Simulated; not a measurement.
# LiH (001) on SrNbO3(001): work function and capacitance, part 2 of 5

How does LiH (001) on SrNbO3(001) act as a gate dielectric or work-function layer?

Plane-wave DFT, PBE-D3(BJ), built-in PAW.

So far, work function, upper face (eV): step 2 (the bare metal) 2.15.

**3. Film on the metal, relaxed, 19 atoms, units 1**

System of this step: 1 unit of LiH (001) on SrNbO3(001). The cell holds 19 atoms: 3 Sr, 9 O, 3 Nb, 2 Li and 2 H. Cell: a = 4.080 Å, b = 4.080 Å, c = 29.979 Å, α = 90.0°, β = 90.0°, γ = 90.0°. Regions: metal, 15 atoms (3 Sr, 9 O and 3 Nb); film, 4 atoms (2 Li and 2 H). Vacuum lies along c.

The structure is relaxed first, because levels and dipoles at a surface follow the positions of the outer atoms.

Input file input.yaml:

```yaml
crystal:
  lattice:
    - [4.0800000039, 0.0, 0.0]
    - [0.0, 4.0800000039, 0.0]
    - [0.0, 0.0, 29.9790897917]
  atoms:
    - { symbol: Sr, position: [0.0, 0.0, 0.3002092479] }
    - { symbol: O, position: [0.5, 0.5, 0.3002092479] }
    - { symbol: Nb, position: [0.5, 0.5, 0.366466028] }
    - { symbol: O, position: [0.0, 0.5, 0.366466028] }
    - { symbol: O, position: [0.5, 0.0, 0.366466028] }
    - { symbol: Sr, position: [0.0, 0.0, 0.432722808] }
    - { symbol: O, position: [0.5, 0.5, 0.432722808] }
    - { symbol: Nb, position: [0.5, 0.5, 0.4989795881] }
    - { symbol: O, position: [0.0, 0.5, 0.4989795881] }
    - { symbol: O, position: [0.5, 0.0, 0.4989795881] }
    - { symbol: Sr, position: [0.0, 0.0, 0.5652363681] }
    - { symbol: O, position: [0.5, 0.5, 0.5652363681] }
    - { symbol: Nb, position: [0.5, 0.5, 0.6314931482] }
    - { symbol: O, position: [0.0, 0.5, 0.6314931482] }
    - { symbol: O, position: [0.5, 0.0, 0.6314931482] }
    - { symbol: Li, position: [0.5, 0.0, 0.6997907521] }
    - { symbol: Li, position: [0.0, 0.5, 0.6997907521] }
    - { symbol: H, position: [0.5, 0.5, 0.6997907521] }
    - { symbol: H, position: [0.0, 0.0, 0.6997907521] }
kpoints:
  mp_grid: { grid: [8, 8, 1] }
hamiltonian:
  xc: pbe
  dispersion: d3bj
scf:
  occupations: { method: fermi_dirac, width: 0.1 }
  convergence: { dr2_threshold: 1.0e-09 }
efield:
  axis: 3
  dipole_correction: true
  ramp_position: 0.97
  ramp_width: 0.06
relax:
  f_tol: 0.01
  max_steps: 90
  constraints: [{ sites: [0, 1, 2, 3, 4, 5, 6] }]
output:
  write_potential: true
  write_density: true
  volumetric_format: npy
```

The run is started by

```sh
$ dft run input.yaml --threads 4 --pin off --max-ram 12288MiB --backend cpu --events-out ev --progress --plain --runs-dir out
```

Numbers of over 12 decimals in the logs are rounded to 6 here.

Output:

```text
[...]
Crystal: 19 atoms, lattice volume = 499.044 Å³
Basis set: ecut = 420 eV, 9757 PW (Γ), exchange–correlation on 60×60×432 points (8 copies of the dense FFT grid, shifted against one another)
Bands: 85, of which v1, the nominal top of the filled ones, is band 66 counted from 1 (65 counted from 0)
Symmetry: 8 space group operations
[...]
k-points: 15 of 64
[...]
SCF iter   1: F=—  HF=-29861.227254 eV  |F-HF|=—  |Δ(HF+E_count)|=         —  Δρ=3.58e-3  dr2=3.96e-1  ethr=1.77e-3  p=-0.075 e·Å  D=-2.72e-2 V/Å  ΔV_dip=0.82 eV  dr2_dipole=1.15e-2  V_vac-E_F(+/−)=3.02/2.20 eV  ⟨swp⟩=12.4  Hψ=7629  notcnv=0  defer=5
[...]
SCF iter  13: F=-29861.214929 eV  HF=-29861.214929 eV  |F-HF|=3.78e-10  |Δ(HF+E_count)|=  3.46e-10  Δρ=2.69e-7  dr2=3.23e-10  ethr=1.00e-12  p=-0.008 e·Å  D=-3.02e-3 V/Å  ΔV_dip=0.09 eV  dr2_dipole=2.56e-11  V_vac-E_F(+/−)=2.46/2.37 eV  ⟨swp⟩=9.4  Hψ=8125  notcnv=0
WARN: efield: at this solve's end the planar-averaged density reaches 1.11e-5 e/Å³ inside the ramp window [0.9366, 0.0634] (bound 1e-5 e/Å³), and -1.31e-6 e/Å³ on another of its planes; by the running means of the window's planes the mean density over a ramp is at most 1.08e-5 e/Å³, which is held to the bound (the quickstart, § The vacuum guard, A window that rings); the window's nearer edge stands 7.10 Å from this s [...]
SCF 1 converged in 13 iterations: F = -29861.214929 eV  dr2 = 3.23e-10
[...]
relax step   1: F+E_penalty+E_count = -29861.21492874 eV  Δ(F+E_penalty+E_count) = +0.000e0 eV  max|allowed force component| = 7.290e-1 eV/Å  Δτ_max = 0.0000 Å  (13 SCF iters, accepted)
[...]
SCF iter  11: F=-29861.402273 eV  HF=-29861.402273 eV  |F-HF|=4.37e-10  |Δ(HF+E_count)|=   4.09e-9  Δρ=2.76e-7  dr2=7.11e-10  ethr=1.00e-12  p=-0.050 e·Å  D=-1.80e-2 V/Å  ΔV_dip=0.54 eV  dr2_dipole=4.34e-11  V_vac-E_F(+/−)=2.91/2.37 eV  ⟨swp⟩=9.1  Hψ=7846  notcnv=0
SCF 2 converged in 11 iterations: F = -29861.402273 eV  dr2 = 7.11e-10
[...]
relax step   2: F+E_penalty+E_count = -29861.40227261 eV  Δ(F+E_penalty+E_count) = -1.873e-1 eV  max|allowed force component| = 4.528e-1 eV/Å  Δτ_max = 0.1989 Å  (11 SCF iters, accepted)
[...]
SCF iter  11: F=-29861.451276 eV  HF=-29861.451276 eV  |F-HF|=8.73e-11  |Δ(HF+E_count)|=  8.15e-10  Δρ=1.22e-7  dr2=2.44e-10  ethr=1.00e-12  p=-0.074 e·Å  D=-2.67e-2 V/Å  ΔV_dip=0.80 eV  dr2_dipole=3.56e-11  V_vac-E_F(+/−)=3.18/2.38 eV  ⟨swp⟩=8.6  Hψ=7389  notcnv=0
[...]
SCF 3 converged in 11 iterations: F = -29861.451276 eV  dr2 = 2.44e-10
relax step   3: F+E_penalty+E_count = -29861.45127619 eV  Δ(F+E_penalty+E_count) = -4.900e-2 eV  max|allowed force component| = 3.607e-1 eV/Å  Δτ_max = 0.1936 Å  (11 SCF iters, accepted)
[...]
relax step   4: F+E_penalty+E_count = -29861.45881522 eV  Δ(F+E_penalty+E_count) = -7.539e-3 eV  max|allowed force component| = 9.903e-2 eV/Å  Δτ_max = 0.0824 Å  (10 SCF iters, accepted)
[...]
relax step   5: F+E_penalty+E_count = -29861.45976295 eV  Δ(F+E_penalty+E_count) = -9.477e-4 eV  max|allowed force component| = 2.396e-2 eV/Å  Δτ_max = 0.0143 Å  (9 SCF iters, accepted)
SCF iter   1: F=—  HF=-29861.458868 eV  |F-HF|=—  |Δ(HF+E_count)|=         —  Δρ=2.15e-4  dr2=1.24e-3  ethr=1.39e-5  p=-0.077 e·Å  D=-2.78e-2 V/Å  ΔV_dip=0.83 eV  dr2_dipole=5.52e-4  V_vac-E_F(+/−)=3.21/2.38 eV  ⟨swp⟩=2.3  Hψ=2009  notcnv=0  defer=29
[...]
SCF iter   7: F=-29861.459902 eV  HF=-29861.459902 eV  |F-HF|=4.33e-10  |Δ(HF+E_count)|=   2.06e-9  Δρ=3.84e-7  dr2=5.99e-10  ethr=1.00e-12  p=-0.074 e·Å  D=-2.70e-2 V/Å  ΔV_dip=0.81 eV  dr2_dipole=1.70e-11  V_vac-E_F(+/−)=3.19/2.38 eV  ⟨swp⟩=7.9  Hψ=9085  notcnv=0
[...]
SCF 6 converged in 7 iterations: F = -29861.459902 eV  dr2 = 5.99e-10
relax step   6: F+E_penalty+E_count = -29861.45990158 eV  Δ(F+E_penalty+E_count) = -1.386e-4 eV  max|allowed force component| = 9.071e-3 eV/Å  Δτ_max = 0.0047 Å  (7 SCF iters, accepted)
NSCF: frozen V_eff on 15 k-points
[...]
SCF converged after 7 iterations
Free energy (F): -29861.459902 eV
[...]
Internal energy: -29861.299191 eV  (E = F + TS)
E sigma→0 (E₀):  -29861.379546 eV
Entropy (-TS):   -0.160711 eV (-8.458 meV/atom)
Fermi energy:    4.067494 eV
Dipole field:    D = -0.026961 V/Å  (p = -0.074356 e·Å, saw-weighted, corrected)
Work function:   Φ+ = 3.1851 eV   Φ− = 2.3766 eV
[...]
Vacuum region:   at the solve's end the planar-averaged density reaches 1.10e-5 e/Å³ inside the ramp window [0.9366, 0.0634] (bound 1e-5 e/Å³), and -1.12e-6 e/Å³ on another of its planes; by the running means of the window's planes the mean density over a ramp is at most 1.06e-5 e/Å³, which is held to the bound (the quickstart, § The vacuum guard, A window that rings)
[...]
--- Forces (eV/Å), atoms counted from 1 ---
  atom   1  Sr    -0.00000000     0.00000000     0.71620456
  atom   2  O      0.00000000     0.00000000    -0.36287154
  atom   3  Nb     0.00000000     0.00000000    -1.04589700
  atom   4  O     -0.00000000     0.00000000     0.12070225
  atom   5  O     -0.00000000     0.00000000     0.12070225
  atom   6  Sr    -0.00000000     0.00000000     0.34289087
  atom   7  O      0.00000000     0.00000000     0.10759361
  atom   8  Nb    -0.00000000     0.00000000    -0.00907058
  atom   9  O      0.00000000     0.00000000     0.00188501
  atom  10  O     -0.00000000     0.00000000     0.00188501
  atom  11  Sr    -0.00000000     0.00000000     0.00536757
  atom  12  O      0.00000000     0.00000000     0.00271696
  atom  13  Nb     0.00000000     0.00000000    -0.00603257
  atom  14  O     -0.00000000     0.00000000    -0.00266517
  atom  15  O      0.00000000     0.00000000    -0.00266517
  atom  16  Li    -0.00000000     0.00000000     0.00000409
  atom  17  Li     0.00000000     0.00000000     0.00000409
  atom  18  H     -0.00000000     0.00000000     0.00871295
  atom  19  H      0.00000000     0.00000000     0.00057301
  max |Σ_I F_I| component: 4.02e-5 eV/Å
--- Band table (eV; the first three rows and the last of 15) ---
  k-point 0: bands = [... 62 lower, 0.1974, 2.0718, 2.7927, 3.0862, 3.1133, 3.1133, 3.4145, 3.8405, ... 15 higher]
  k-point 1: bands = [... 62 lower, 0.2398, 1.8807, 3.1281, 3.1917, 3.4608, 3.4829, 3.7786, 3.9597, ... 15 higher]
  k-point 2: bands = [... 62 lower, 0.2923, 1.5341, 3.2088, 4.0274, 4.1078, 4.2212, 4.3118, 4.3898, ... 15 higher]
  k-point 14: bands = [... 62 lower, 0.7990, 1.0869, 5.4710, 5.4710, 5.6915, 5.6915, 6.0788, 6.0788, ... 15 higher]
--- Relaxed structure (6 steps of the walk, 6 accepted, 0 SCFs on fresh bases) ---
  F+E_penalty+E_count = -29861.45990158 eV   max|allowed force component| = 9.071e-3 eV/Å
  atoms:
    - { symbol: Sr, position: [0.0, 0.0, 0.300209] }
    - { symbol: O, position: [0.5, 0.5, 0.300209] }
    - { symbol: Nb, position: [0.5, 0.5, 0.366466028] }
    - { symbol: O, position: [0.0, 0.5, 0.366466028] }
    - { symbol: O, position: [0.5, 0.0, 0.366466028] }
    - { symbol: Sr, position: [0.0, 0.0, 0.432722808] }
    - { symbol: O, position: [0.5, 0.5, 0.432722808] }
    - { symbol: Nb, position: [0.5, 0.5, 0.500399] }
    - { symbol: O, position: [0, 0.5, 0.498999] }
    - { symbol: O, position: [0.5, 0.0, 0.498999] }
    - { symbol: Sr, position: [0, 0.0, 0.572779] }
    - { symbol: O, position: [0.5, 0.5, 0.566121] }
    - { symbol: Nb, position: [0.5, 0.5, 0.633372] }
    - { symbol: O, position: [0, 0.5, 0.633238] }
    - { symbol: O, position: [0.5, 0.0, 0.633238] }
    - { symbol: Li, position: [0.5, 0.0, 0.701930] }
    - { symbol: Li, position: [0, 0.5, 0.701930] }
    - { symbol: H, position: [0.5, 0.5, 0.698823] }
    - { symbol: H, position: [0, 0.0, 0.715987] }
```

The job ended after 2 min (4 threads of Arm Neoverse V1, shared host; peak memory 1.4 GiB; 7.9 min of CPU time).

Step by step:

```csv
step,energy less that of the first step (eV),largest force component (eV/Å)
1,0.0000,0.7290
2,-0.1873,0.4528
3,-0.2363,0.3607
4,-0.2439,0.0990
5,-0.2448,0.0240
6,-0.2450,0.0091
```

Forces are held to the 8 operations that the run works with; a distortion that breaks them can't arise in this run.

The atoms that moved most (Å):

```csv
atom,dx,dy,dz,length
H19,0.000,0.000,0.486,0.486
Sr11,0.000,0.000,0.226,0.226
Li17,0.000,0.000,0.064,0.064
Li16,0.000,0.000,0.064,0.064
Nb13,0.000,0.000,0.056,0.056
O15,0.000,0.000,0.052,0.052
O14,0.000,0.000,0.052,0.052
Nb8,0.000,0.000,0.043,0.043
```

Numbers from this step:

```yaml
energy_at_zero_smearing: -29861.3795 eV
work_function_upper_face: 3.185 eV
work_function_lower_face: 2.377 eV
dipole_along_the_normal: -0.07436 e·Å
step_between_the_vacuum_levels: 0.8085 eV
```

Running mean over 3.973 and then 2.04 Å of the planar mean; the ramp of the sawtooth is left out. Electron's electrostatic potential energy less the Fermi level against z:

```csv
z (Å),electron's electrostatic potential energy less the Fermi level (eV)
3.5,2.34
4.0,2.30
4.5,2.23
5.0,2.11
5.5,1.88
6.0,1.31
6.5,0.223
7.0,-1.16
7.5,-2.62
8.0,-4.13
8.5,-5.62
9.0,-7.04
9.5,-8.35
10.0,-9.32
10.5,-9.75
11.0,-9.84
11.5,-9.84
12.0,-9.81
12.5,-9.76
13.0,-9.70
13.5,-9.62
14.0,-9.44
14.5,-9.26
15.0,-9.20
15.5,-9.21
16.0,-9.32
16.5,-9.46
17.0,-9.48
17.5,-9.40
18.0,-9.14
18.5,-8.58
19.0,-7.76
19.5,-6.80
20.0,-5.59
20.5,-4.13
21.0,-2.61
21.5,-1.16
22.0,0.0467
22.5,0.939
23.0,1.65
23.5,2.29
24.0,2.80
24.5,3.06
25.0,3.15
25.5,3.18
26.0,3.18
26.5,3.18
```

The relaxation took 6 steps and lowered the energy by 0.24 eV; the largest force on the free atoms ends at 0.0091 eV/Å.

The work function is now 3.19 eV, +1.04 eV from the bare metal.

**4. Single point, 19 atoms, units 1, field 0.1 V/Å**

A sawtooth potential applies the field, turning back in the middle of the vacuum. With the dipole correction the typed value is the field outside the slab. The induced dipole is small, so the SCF threshold is tight.

Input file input.yaml:

```yaml
crystal:
  lattice:
    - [4.0800000039, 0.0, 0.0]
    - [0.0, 4.0800000039, 0.0]
    - [0.0, 0.0, 29.9790897917]
  atoms:
    - { symbol: Sr, position: [0.0, 0.0, 0.3002092479] }
    - { symbol: O, position: [0.5, 0.5, 0.3002092479] }
    - { symbol: Nb, position: [0.5, 0.5, 0.366466028] }
    - { symbol: O, position: [0.0, 0.5, 0.366466028] }
    - { symbol: O, position: [0.5, 0.0, 0.366466028] }
    - { symbol: Sr, position: [0.0, 0.0, 0.432722808] }
    - { symbol: O, position: [0.5, 0.5, 0.432722808] }
    - { symbol: Nb, position: [0.5, 0.5, 0.5003986598] }
    - { symbol: O, position: [0.0, 0.5, 0.4989985073] }
    - { symbol: O, position: [0.5, 0.0, 0.4989985073] }
    - { symbol: Sr, position: [0.0, 0.0, 0.5727790947] }
    - { symbol: O, position: [0.5, 0.5, 0.5661210467] }
    - { symbol: Nb, position: [0.5, 0.5, 0.633372024] }
    - { symbol: O, position: [0.0, 0.5, 0.6332377731] }
    - { symbol: O, position: [0.5, 0.0, 0.6332377731] }
    - { symbol: Li, position: [0.5, 0.0, 0.7019303867] }
    - { symbol: Li, position: [0.0, 0.5, 0.7019303867] }
    - { symbol: H, position: [0.5, 0.5, 0.698823132] }
    - { symbol: H, position: [0.0, 0.0, 0.7159869208] }
kpoints:
  mp_grid: { grid: [8, 8, 1] }
hamiltonian:
  xc: pbe
  dispersion: d3bj
scf:
  occupations: { method: fermi_dirac, width: 0.1 }
  convergence: { dr2_threshold: 1.0e-10 }
efield:
  axis: 3
  dipole_correction: true
  ramp_position: 0.97
  ramp_width: 0.06
  amplitude: 0.1
output:
  write_potential: true
  write_density: true
  volumetric_format: npy
```

Output:

```text
[...]
Crystal: 19 atoms, lattice volume = 499.044 Å³
Basis set: ecut = 420 eV, 9757 PW (Γ)
Bands: 85, of which v1, the nominal top of the filled ones, is band 66 counted from 1 (65 counted from 0)
Symmetry: 8 space group operations
[...]
k-points: 15 of 64
[...]
SCF iter   1: F=—  HF=-29885.056493 eV  |F-HF|=—  |Δ(HF+E_count)|=         —  Δρ=1.20e-1  dr2=1.14e2  ethr=3.10e-3  p=0.142 e·Å  D=5.15e-2 V/Å  ΔV_dip=-1.54 eV  dr2_dipole=1.64e1  V_vac-E_F(+/−)=6.01/4.81 eV  ⟨swp⟩=13.5  Hψ=7626  notcnv=0
[...]
SCF iter  27: F=-29861.459774 eV  HF=-29861.459774 eV  |F-HF|=1.02e-10  |Δ(HF+E_count)|=  8.73e-11  Δρ=4.17e-8  dr2=1.57e-11  ethr=1.00e-12  p=0.079 e·Å  D=2.86e-2 V/Å  ΔV_dip=-0.86 eV  dr2_dipole=2.72e-12  V_vac-E_F(+/−)=3.86/1.97 eV  ⟨swp⟩=24.6  Hψ=7475  notcnv=0
[...]
SCF 1 converged in 27 iterations: F = -29861.459774 eV  dr2 = 1.57e-11
[...]
SCF converged after 27 iterations
Free energy (F): -29861.459774 eV
[...]
Internal energy: -29861.300099 eV  (E = F + TS)
E sigma→0 (E₀):  -29861.379937 eV
Entropy (-TS):   -0.159674 eV (-8.404 meV/atom)
Fermi energy:    3.986567 eV
Dipole field:    D = 0.028634 V/Å  (p = 0.078971 e·Å, saw-weighted, corrected)
Work function:   not extracted (applied field tilts the vacuum); planar V_es + V_field profile in the machine report
[...]
--- Band table (eV; the first three rows and the last of 15) ---
  k-point 0: bands = [... 62 lower, 0.1228, 2.0490, 2.7120, 3.0067, 3.0372, 3.0372, 3.3357, 3.7403, ... 15 higher]
  k-point 1: bands = [... 62 lower, 0.1703, 1.8575, 3.0511, 3.1120, 3.3814, 3.4070, 3.7001, 3.8622, ... 15 higher]
  k-point 2: bands = [... 62 lower, 0.2206, 1.5126, 3.1323, 3.9470, 4.0303, 4.1371, 4.2325, 4.2997, ... 15 higher]
  k-point 14: bands = [... 62 lower, 0.7259, 1.0695, 5.3934, 5.3934, 5.6165, 5.6165, 6.0062, 6.0062, ... 15 higher]
```

It took 71 s on 4 threads; peak memory 1.5 GiB.

Numbers from this step:

* energy at zero smearing: -29861.3799 eV
* dipole along the normal: 0.07897 e·Å

The dipole is 0.0790 e·Å.

**5. Atoms held, 19 atoms, units 1, field -0.1 V/Å**

input.yaml: that of step 4 with these lines changed.

```diff
@@ -38,3 +38,3 @@
   ramp_width: 0.06
-  amplitude: 0.1
+  amplitude: -0.1
 output:
```

Output:

```text
[...]
Crystal: 19 atoms, lattice volume = 499.044 Å³
Basis set: ecut = 420 eV, 9757 PW (Γ)
Bands: 85, of which v1, the nominal top of the filled ones, is band 66 counted from 1 (65 counted from 0)
Symmetry: 8 space group operations
[...]
k-points: 15 of 64
[...]
SCF iter   1: F=—  HF=-29885.079875 eV  |F-HF|=—  |Δ(HF+E_count)|=         —  Δρ=1.20e-1  dr2=1.13e2  ethr=3.10e-3  p=-0.142 e·Å  D=-5.15e-2 V/Å  ΔV_dip=1.54 eV  dr2_dipole=1.56e1  V_vac-E_F(+/−)=4.81/6.02 eV  ⟨swp⟩=13.7  Hψ=7647  notcnv=0
[...]
SCF iter  25: F=-29861.474581 eV  HF=-29861.474581 eV  |F-HF|=2.04e-10  |Δ(HF+E_count)|=   1.23e-9  Δρ=7.30e-8  dr2=3.78e-11  ethr=1.00e-12  p=-0.226 e·Å  D=-8.20e-2 V/Å  ΔV_dip=2.46 eV  dr2_dipole=5.51e-12  V_vac-E_F(+/−)=2.45/2.75 eV  ⟨swp⟩=22.5  Hψ=7618  notcnv=0
SCF 1 converged in 25 iterations: F = -29861.474581 eV  dr2 = 3.78e-11
[...]
SCF converged after 25 iterations
Free energy (F): -29861.474581 eV
[...]
Internal energy: -29861.312879 eV  (E = F + TS)
E sigma→0 (E₀):  -29861.393730 eV
Entropy (-TS):   -0.161702 eV (-8.511 meV/atom)
Fermi energy:    4.145629 eV
Dipole field:    D = -0.082041 V/Å  (p = -0.226260 e·Å, saw-weighted, corrected)
Work function:   not extracted (applied field tilts the vacuum); planar V_es + V_field profile in the machine report
[...]
--- Band table (eV; the first three rows and the last of 15) ---
  k-point 0: bands = [... 62 lower, 0.2695, 2.0918, 2.8704, 3.1628, 3.1866, 3.1866, 3.4906, 3.9389, ... 15 higher]
  k-point 1: bands = [... 62 lower, 0.3058, 1.9011, 3.2024, 3.2686, 3.5374, 3.5560, 3.8544, 4.0547, ... 15 higher]
  k-point 2: bands = [... 62 lower, 0.3602, 1.5529, 3.2826, 4.1048, 4.1824, 4.3017, 4.3884, 4.4784, ... 15 higher]
  k-point 14: bands = [... 62 lower, 0.8694, 1.1015, 5.5457, 5.5457, 5.7633, 5.7633, 6.1481, 6.1481, ... 15 higher]
```

The job ended after 67 s (4 threads; peak memory 1.5 GiB).

This step gave:

```yaml
energy_at_zero_smearing: -29861.3937 eV
dipole_along_the_normal: -0.2263 e·Å
```

The dipole is -0.226 e·Å.

(Continued in part 3 of 5.)

[Logs are printed without paths, hosts, clocks, repeated set-up lines and the standing remarks that a program may print on its own settings, such as how far it seeks lower states.]

[Hosts, paths, dates, database ids (printed as entryN), source tags and the programs' standing remarks are cut or masked in the printed files.]

[Maps of the electrostatic potential energy from the program leave out the sawtooth potential of an applied field or a dipole correction, so their vacuum need not be flat; planar profiles and work functions include it.]
